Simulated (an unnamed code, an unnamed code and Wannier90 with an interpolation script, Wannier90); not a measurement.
**GaN (P6_3mc): what limits a Wannier interpolation of GW**

Wanted: errors and cost of interpolated bands of GaN (P6_3mc) under coarser or faulty settings.

Program: Wannier90 4.0.3. Level of theory: maximally localised Wannier functions from the overlaps of LDA states (plane waves, PAW). Results are calculated unless marked as measured.

The database entry behind the starting cell differs from later determinations by our own check (about 0.3 % short, ideal inner coordinate), so it need not match the best structure at ambient conditions.

**1. Set-up**

It takes space group P6_3mc (No. 186, hexagonal). The conventional cell has a = 3.180 Å, b = 3.180 Å, c = 5.166 Å, α = 90.00°, β = 90.00°, γ = 120.00°. Ga has 4 N at 1.94 to 1.95 Å nearest. N has 4 Ga at 1.94 to 1.95 Å nearest. Farther neighbours and most contacts between anions are not listed.

The cell and positions come from the Crystallography Open Database and are kept as given unless a step says otherwise.

**2. Wannier model on 9×9×4, by Wannier90**

Localised functions give a small Hamiltonian that interpolates between mesh points at no cost.

Input file w.win:

```
num_iter = 1200
conv_tol = 1.0e-8
conv_window = 5
dis_num_iter = 4000
dis_conv_tol = 1.0e-8
dis_mix_ratio = 0.7
write_hr = true
use_ws_distance = false
num_print_cycles = 50
! dft wannier90 interface
! projections by site (counted from 0) and shell: 0 4S, 1 4S, 0 4P, 1 4P, 2 2P, 3 2P
! states of the run's bands (counted from 1): 1-29
num_bands = 29
num_wann  = 14
dis_win_min = 2.11
dis_win_max = 25.11
dis_froz_min = 2.11
dis_froz_max = 14.45
guiding_centres = true
shell_list = 2 1

begin unit_cell_cart
Ang
       3.1799999976706714                      0.0                      0.0
      -1.5899999988353357       2.7539607820172574                      0.0
                      0.0                      0.0                    5.166
end unit_cell_cart

begin atoms_frac
Ga        0.3333333333333333       0.6666666666666666                      0.0
Ga        0.6666666666666666       0.3333333333333333                      0.5
N         0.3333333333333333       0.6666666666666666                    0.375
N         0.6666666666666666       0.3333333333333333                    0.875
end atoms_frac

mp_grid = 9 9 4

[... the mesh's points ...]
```

Started as:

```console
OMP_NUM_THREADS=1 mpirun -n 8 wannier90.x w > wannier90.x.log
```

Numbers of over 12 decimals in the logs are rounded to 6 here.

What it wrote:

```text
TEM
                                    ------

                              Lattice Vectors (Ang)
                    a_1     3.180000   0.000000   0.000000
                    a_2    -1.590000   2.753961   0.000000
                    a_3     0.000000   0.000000   5.166000

                   Unit Cell Volume:      45.24174  (Ang^3)

                        Reciprocal-Space Vectors (Ang^-1)
                    b_1     1.975844   1.140754  -0.000000
                    b_2     0.000000   2.281509   0.000000
                    b_3     0.000000  -0.000000   1.216257

 *----------------------------------------------------------------------------*
 |   Site       Fractional Coordinate          Cartesian Coordinate (Ang)     |
 +----------------------------------------------------------------------------+
 | ga   1   0.33333   0.66667   0.00000   |   -0.00000   1.83597   0.00000    |
 | ga   2   0.66667   0.33333   0.50000   |    1.59000   0.91799   2.58300    |
 | n    1   0.33333   0.66667   0.37500   |   -0.00000   1.83597   1.93725    |
 | n    2   0.66667   0.33333   0.87500   |    1.59000   0.91799   4.52025    |
 *----------------------------------------------------------------------------*
                                ------------
                                K-POINT GRID
                                ------------

             Grid size =  9 x  9 x  4      Total points =  324

 *---------------------------------- MAIN ------------------------------------*
 |  Number of Wannier Functions               :                14             |
 |  Number of Objective Wannier Functions     :                14             |
 |  Number of input Bloch states              :                29             |
 |  Output verbosity (1=low, 5=high)          :                 1             |
 |  Timing Level (1=low, 5=high)              :                 1             |
 |  Optimisation (0=memory, 3=speed)          :                 3             |
 |  Length Unit                               :               Ang             |
 |  Post-processing setup (write *.nnkp)      :                 F             |
 |  Using Gamma-only branch of algorithms     :                 F             |
 *----------------------------------------------------------------------------*
 *------------------------------- WANNIERISE ---------------------------------*
 |  Total number of iterations                :              1200             |
 |  Number of CG steps before reset           :                 5             |
 |  Trial step length for line search         :             2.000             |
 |  Convergence tolerence                     :         0.100E-07             |
 |  Convergence window                        :                 5             |
 |  Iterations between writing output         :                50             |
[...]
------------------------------------------------------------------------------
 Initial State
  WF centre and spread    1  ( -0.000000,  1.835974, -0.003805 )     2.01819333
  WF centre and spread    2  (  1.590000,  0.917987,  2.579195 )     2.01819333
  WF centre and spread    3  ( -0.000000,  1.835974, -0.483593 )     2.99162907
[...]
Sum of centres and spreads ( 11.130000, 19.277725, 29.541484 )    27.21487653

      0     0.272E+02     0.0000000000       27.2148765294       0.79  <-- CONV
        O_D=      0.2162999 O_OD=      7.9241262 O_TOT=     27.2148765 <-- SPRD
 ------------------------------------------------------------------------------
 Cycle:      1
[...]
Sum of centres and spreads ( 11.130000, 19.277725, 29.525682 )    26.26985705

      1    -0.945E+00     0.4972519604       26.2698570477       0.80  <-- CONV
        O_D=      0.1892733 O_OD=      7.0061332 O_TOT=     26.2698570 <-- SPRD
 Delta: O_D= -0.2702653E-01 O_OD= -0.9179929E+00 O_TOT= -0.9450195E+00 <-- DLTA
 ------------------------------------------------------------------------------
 Cycle:     50
[...]
Sum of centres and spreads ( 11.130000, 19.277725, 29.531848 )    22.67092784

     50    -0.187E-04     0.0027897066       22.6709278410       1.33  <-- CONV
        O_D=      0.1125734 O_OD=      3.4839039 O_TOT=     22.6709278 <-- SPRD
 Delta: O_D= -0.1606342E-04 O_OD= -0.2612875E-05 O_TOT= -0.1867629E-04 <-- DLTA
 ------------------------------------------------------------------------------

             <<<     Delta < 1.000E-08  over  5 iterations     >>>
             <<< Wannierisation convergence criteria satisfied >>>

 Final State
[...]
WF centre and spread   13  (  1.590000,  0.927431,  4.535313 )     0.91820237
  WF centre and spread   14  (  1.590000,  0.913596,  4.533204 )     0.91443929
  Sum of centres and spreads ( 11.130000, 19.277725, 29.531749 )    22.67088033

         Spreads (Ang^2)       Omega I      =    19.074450515
        ================       Omega D      =     0.112513064
                               Omega OD     =     3.483916750
    Final Spread (Ang^2)       Omega Total  =    22.670880329
 ------------------------------------------------------------------------------

 Writing checkpoint file w.chk... done

 *---------------------------------------------------------------------------*
 |                               PLOTTING                                    |
 *---------------------------------------------------------------------------*

 All done: wannier90 exiting
```

Hardware: 8 MPI ranks of Arm Neoverse V1, shared host.

Numbers from this step:

- gauge-invariant spread: 19.07 Å²
- diagonal spread: 0.1125 Å²
- off-diagonal spread: 3.484 Å²
- total spread: 22.67 Å²
- disentanglement steps: 145
- r.m.s. interpolation error: 0.002865 eV
- r.m.s. error near the gap: 0.003738 eV

Near the gap the model misses directly solved bands by 3.7 meV r.m.s. and by 51 meV at most in the window tested. This tests the starting bands, not the corrections carried with them.

**3. Wannier model on 9×9×4, by the program's own minimiser**

This step: maximally localised Wannier functions, LDA, plane waves, PAW.

Input file input.yaml:

```yaml
crystal:
  lattice:
    - [3.18, 0.0, 0.0]
    - [-1.59, 2.75396078, 0.0]
    - [0.0, 0.0, 5.166]
  atoms:
    - { symbol: Ga, position: [0.33333333, 0.66666667, 0.0] }
    - { symbol: Ga, position: [0.66666667, 0.33333333, 0.5] }
    - { symbol: "N", position: [0.33333333, 0.66666667, 0.375] }
    - { symbol: "N", position: [0.66666667, 0.33333333, 0.875] }
kpoints:
  mp_grid: { grid: [9, 9, 4] }
hamiltonian:
  xc: lda
scf:
  occupations: { method: fixed }
  n_extra_bands: 30
output:
  wannier:
    kmesh: [9, 9, 4]
    projections:
      - { species: Ga, l: s, shell: 4 }
      - { species: Ga, l: p, shell: 4 }
      - { species: "N", l: p, shell: 2 }
    minimise: true
    write_hr: true
    seedname: w
    conv_tol: 1.0e-06
    max_iter: 20000
    stability_check: false
    disentanglement:
      window: [2.11, 25.11]
      frozen_window: [2.11, 14.45]
      conv_tol: 1.0e-08
```

Started as:

```console
dft run input.yaml --threads 8 --pin off --max-ram 18432MiB --backend cpu --events-out ev --progress --plain --runs-dir out
```

What it wrote:

```text
scf.n_extra_bands = 30 over 18 filled bands (N_el = 36.0): the run solves 48 bands
Engine: dft, aarch64-unknown-linux-gnu
Pseudopotentials: kind: paw
Pseudopotential: Ga, paw, valence charge 13, recommended cutoff 420 eV (normal), Ga.paw
Pseudopotential: N, paw, valence charge 5, recommended cutoff 420 eV (normal), N.paw
Functional definition: SPW92
  exchange = slater_x
  correlation = pw_c
Crystal: 4 atoms, lattice volume = 45.242 Å³
Basis set: ecut = 420 eV, 881 PW (Γ)
Bands: 48, of which v1, the nominal top of the filled ones, is band 18 counted from 1 (17 counted from 0)
Symmetry: 12 space group operations
Space group: P63mc (ITA 186), of the structure as read, at distance tolerance 3.6e-5 Å
k-points: 36 of 324 (time reversal used)
Non-local potential: Ga, projectors of the file, l = 0: 2, l = 1: 2, l = 2: 3, l = 3: 1
Non-local potential: N, projectors of the file, l = 0: 2, l = 1: 2, l = 2: 1
PAW form: soft (Blöchl's): semilocal exchange-correlation on the pseudo side does not see the compensation charge
PAW frozen core: Ga, regenerated for the run's functional, and the local potential with it (the file was generated under x = pbe(κ = 0.804, μ = 0.219515), c = pbe(β = 0.066725))
PAW frozen core: N, regenerated for the run's functional, and the local potential with it (the file was generated under x = pbe(κ = 0.804, μ = 0.219515), c = pbe(β = 0.066725))
PAW one-centre angular grid: Ga, 590 points (default); XC on 64 Gauss nodes
PAW one-centre angular grid: N, 110 points (default); XC on 64 Gauss nodes
[...]
SCF 1 converged in 6 iterations: F = -8164.172619 eV  dr2 = 5.88e-8
[...]
NSCF: frozen V_eff on 40 k-points
the Wannier pass solved 40 of the 324 points of its mesh, and has the states at the others by symmetry: states obtained by the crystal's operations at points that were solved too leave a residual of 4.27e-13 eV (read by the count's bands and the next), within 6.67e-6 eV
SCF converged after 6 iterations
Free energy (F): -8164.172619 eV
Harris-Foulkes:  -8164.172619 eV  (|F-HF|=5.83e-8)
Internal energy: -8164.172619 eV  (E = F + TS)
E sigma→0 (E₀):  -8164.172619 eV
Fermi energy:    9.481507 eV
--- Per-component energies (eV) ---
  E_band       = -20.335696
  E_kinetic    = 494.133328
  E_local      = -3895.624981  (includes V_loc(G=0)·N_el)
  E_nonlocal   = 955.252401
  E_hartree    = 1788.276388
  E_xc         = -255.711018
  E_vxc        = -268.464460  (∫ρ·V_xc dr)
  E_paw        = -4070.289075  (= ΣΔE_a)
  E_vpaw       = -882.191424  (= ΣTr[D̂ρ^β])
  E_aug_tail   = 0.000021  (compensation charges beyond the density's cutoff)
  E_ewald      = -3183.826730
  E_core_change = 3.617048  (= ΣΔE_core)
  E_smearing   = -0.000000  (= −TS)
  E_closure    = -0.000000  (closes the sum)
  Σ components = -8164.172619   (vs F -8164.172619, Δ=0.00e0)
--- Band table (eV; the first three rows and the last of 36) ---
  k-point 0: bands = [... 14 lower, 8.4073, 9.4190, 9.4815, 9.4815, 11.4543, 13.6771, 18.5808, 19.2213, ... 26 higher]
  k-point 1: bands = [... 14 lower, 8.5566, 8.5566, 9.3166, 9.3166, 12.6166, 13.7907, 18.1926, 18.9260, ... 26 higher]
  k-point 2: bands = [... 14 lower, 8.9298, 8.9298, 8.9298, 8.9298, 13.7110, 13.7110, 17.8566, 17.8566, ... 26 higher]
  k-point 35: bands = [... 14 lower, 5.1986, 5.1986, 7.9567, 7.9567, 15.8585, 15.8585, 16.6685, 16.6685, ... 26 higher]
Wannier search: line search 1 of at most 20000: gauge-dependent spread (as the search counts it) 7.1949137 Å², largest recent change 9.5e-1 Å² against conv_tol 1.0e-6 Å², 0 stops escaped
```

The job ended after 4.2 s (8 threads; peak memory 0.56 GiB).

This step gave:

```yaml
gauge_invariant_spread: 19.07 Å²
diagonal_spread: 0.1125 Å²
off_diagonal_spread: 3.484 Å²
total_spread: 22.67 Å²
least_projectability: 0.2068
localisation_steps: 67
disentanglement_steps: 124
r_m_s_interpolation_error: 0.002868 eV
r_m_s_error_near_the_gap: 0.003742 eV
```

Near the gap the model misses directly solved bands by 3.7 meV r.m.s. and by 51 meV at most in the window tested. This tests the starting bands, not the corrections carried with them.

Frozen up to 4.97 eV; above it the model need not follow the bands. The electronic bands at the labelled points (eV, zero at the valence-band top; v1 is the highest filled band, c1 the lowest empty one):

```csv
point,v4,v3,v2,v1,c1,c2,c3,c4
Γ,-1.07,-0.06,0.00,0.00,1.97,4.20,9.10,9.75
halfway,-2.87,-2.04,-0.76,-0.50,4.29,5.84,7.31,8.48
M,-4.33,-2.81,-2.30,-1.00,4.93,5.54,6.32,8.52
halfway,-4.35,-3.62,-2.46,-1.90,5.74,6.49,6.69,8.37
K,-5.41,-3.08,-3.08,-2.75,5.40,7.74,7.74,8.29
halfway,-3.70,-2.45,-1.03,-0.95,4.93,6.82,7.29,7.63
Γ,-1.07,-0.06,0.00,0.00,1.97,4.20,9.10,9.75
halfway,-0.93,-0.93,-0.17,-0.17,3.13,4.31,8.71,9.45
A,-0.55,-0.55,-0.55,-0.55,4.23,4.23,8.38,8.38
halfway,-2.13,-2.13,-1.32,-1.32,5.18,5.18,7.56,7.56
L,-1.98,-1.98,-1.95,-1.95,4.31,4.31,8.01,8.01
halfway,-3.27,-3.27,-1.64,-1.64,5.29,5.29,8.09,8.09
H,-4.28,-4.28,-1.52,-1.52,6.38,6.38,7.26,7.26
halfway,-2.17,-2.17,-1.86,-1.86,5.61,5.61,7.57,7.57
A,-0.55,-0.55,-0.55,-0.55,4.23,4.23,8.38,8.38
jump to L,-1.98,-1.98,-1.95,-1.95,4.31,4.31,8.01,8.01
halfway,-3.38,-2.58,-1.75,-1.31,4.23,4.98,7.71,7.76
M,-4.33,-2.81,-2.30,-1.00,4.93,5.54,6.32,8.52
jump to H,-4.28,-4.28,-1.52,-1.52,6.38,6.38,7.26,7.26
halfway,-5.10,-3.27,-2.26,-2.26,6.04,7.14,7.14,8.07
K,-5.41,-3.08,-3.08,-2.75,5.40,7.74,7.74,8.29
```

The same for Kohn-Sham, solved directly:

```csv
point,v4,v3,v2,v1,c1,c2,c3,c4
Γ,-1.07,-0.06,0.00,0.00,1.97,4.20,9.10,9.74
M,-4.33,-2.81,-2.30,-1.00,4.92,5.53,5.94,8.52
K,-5.41,-3.08,-3.08,-2.75,4.97,7.74,7.74,8.29
Γ,-1.07,-0.06,0.00,0.00,1.97,4.20,9.10,9.74
A,-0.55,-0.55,-0.55,-0.55,4.23,4.23,8.38,8.38
L,-1.98,-1.98,-1.95,-1.95,4.31,4.31,7.68,7.68
H,-4.28,-4.28,-1.52,-1.52,6.38,6.38,7.19,7.19
A,-0.55,-0.55,-0.55,-0.55,4.23,4.23,8.38,8.38
L,-1.98,-1.98,-1.95,-1.95,4.31,4.31,7.68,7.68
M,-4.33,-2.81,-2.30,-1.00,4.92,5.53,5.94,8.52
H,-4.28,-4.28,-1.52,-1.52,6.38,6.38,7.19,7.19
K,-5.41,-3.08,-3.08,-2.75,4.97,7.74,7.74,8.29
```

**4. A faulty Wannier input**

This step: maximally localised Wannier functions from the overlaps of LDA states (plane waves, PAW).

Changes to w.win since step 2:

```diff
@@ -10,6 +10,6 @@
 ! dft wannier90 interface
-! projections by site (counted from 0) and shell: 0 4S, 1 4S, 0 4P, 1 4P, 2 2P, 3 2P
+! projections by site (counted from 0) and shell: 2 2P, 3 2P
 ! states of the run's bands (counted from 1): 1-29
 num_bands = 29
-num_wann  = 14
+num_wann  = 6
 dis_win_min = 2.11
```

Started as:

```console
OMP_NUM_THREADS=1 mpirun -n 8 wannier90.x w > wannier90.x.log
```

What it wrote:

```text
[banner, memory and clock lines left out]
TEM
                                    ------

                              Lattice Vectors (Ang)
                    a_1     3.180000   0.000000   0.000000
                    a_2    -1.590000   2.753961   0.000000
                    a_3     0.000000   0.000000   5.166000

                   Unit Cell Volume:      45.24174  (Ang^3)

                        Reciprocal-Space Vectors (Ang^-1)
                    b_1     1.975844   1.140754  -0.000000
                    b_2     0.000000   2.281509   0.000000
                    b_3     0.000000  -0.000000   1.216257

 *----------------------------------------------------------------------------*
 |   Site       Fractional Coordinate          Cartesian Coordinate (Ang)     |
 +----------------------------------------------------------------------------+
 | ga   1   0.33333   0.66667   0.00000   |   -0.00000   1.83597   0.00000    |
 | ga   2   0.66667   0.33333   0.50000   |    1.59000   0.91799   2.58300    |
 | n    1   0.33333   0.66667   0.37500   |   -0.00000   1.83597   1.93725    |
 | n    2   0.66667   0.33333   0.87500   |    1.59000   0.91799   4.52025    |
 *----------------------------------------------------------------------------*
                                ------------
                                K-POINT GRID
                                ------------

             Grid size =  9 x  9 x  4      Total points =  324

 *---------------------------------- MAIN ------------------------------------*
 |  Number of Wannier Functions               :                 6             |
 |  Number of Objective Wannier Functions     :                 6             |
 |  Number of input Bloch states              :                29             |
[...]
|             2         0.000000    0.000000   -0.304064     5.408030        |
 |             3         0.000000    0.253501    0.000000     5.187039        |
[...]
|             7        -0.219538   -0.126750    0.000000     5.187039        |
 |             8        -0.219538    0.126750    0.000000     5.187039        |
[...]
|                           b_k Directions (Ang^-1)                          |
 |                           -----------------------                          |
 |            No.           x           y           z                         |
 |            ---        --------------------------------                     |
 |             1         0.000000    0.000000    0.304064                     |
 |             2         0.000000    0.253501    0.000000                     |
 |             3         0.219538    0.126750    0.000000                     |
 |             4         0.219538   -0.126750    0.000000                     |
[...]
Starting a new Wannier90 calculation ...

 Reading overlaps from w.mmn    : dft wannier90 interface

 Reading projections from w.amn : dft wannier90 interface

 *------------------------------- DISENTANGLE --------------------------------*
 +----------------------------------------------------------------------------+
 |                              Energy  Windows                               |
 |                              ---------------                               |
 |                   Outer:    2.11000  to   25.11000  (eV)                   |
 |                   Inner:    2.11000  to   14.45000  (eV)                   |
 +----------------------------------------------------------------------------+
 ERROR AT K-POINT    1 THERE ARE  8 BANDS INSIDE THE INNER WINDOW AND ONLY 6 TARGET BANDS
BANDS: (eV)   2.25516    8.40729    8.40729    9.41897    9.48151    9.48151   11.45425   13.67710   18.58080   19.22126
  19.22126   20.13709   21.07432   21.07432   23.89832   25.03372   25.03372
 Exiting.......
 dis_windows: More states in the frozen window than target WFs
 (rank: 0)
```

The run stopped with an error.

The program's words: ERROR AT K-POINT    1 THERE ARE  8 BANDS INSIDE THE INNER WINDOW AND ONLY 6 TARGET BANDS dis_windows: More states in the frozen window than target WFs thus causing the job to be terminated. The first process to do so was:

The fault put into this input: trial orbitals that do not span the target bands.

[end of part 1 of 2]

[Paths, hosts, dates, memory and timing lines, banners, echoed tables and standing remarks are left out of the program output.]

[Logs are printed without paths, hosts, clocks, repeated set-up lines and the standing remarks that a program may print on its own settings, such as how far it seeks lower states.]

[Runs of the session that timed out or met a known fault of the program may be left out.]

[Hosts, paths, dates, database ids (printed as entryN), source tags and the programs' standing remarks are cut or masked in the printed files.]
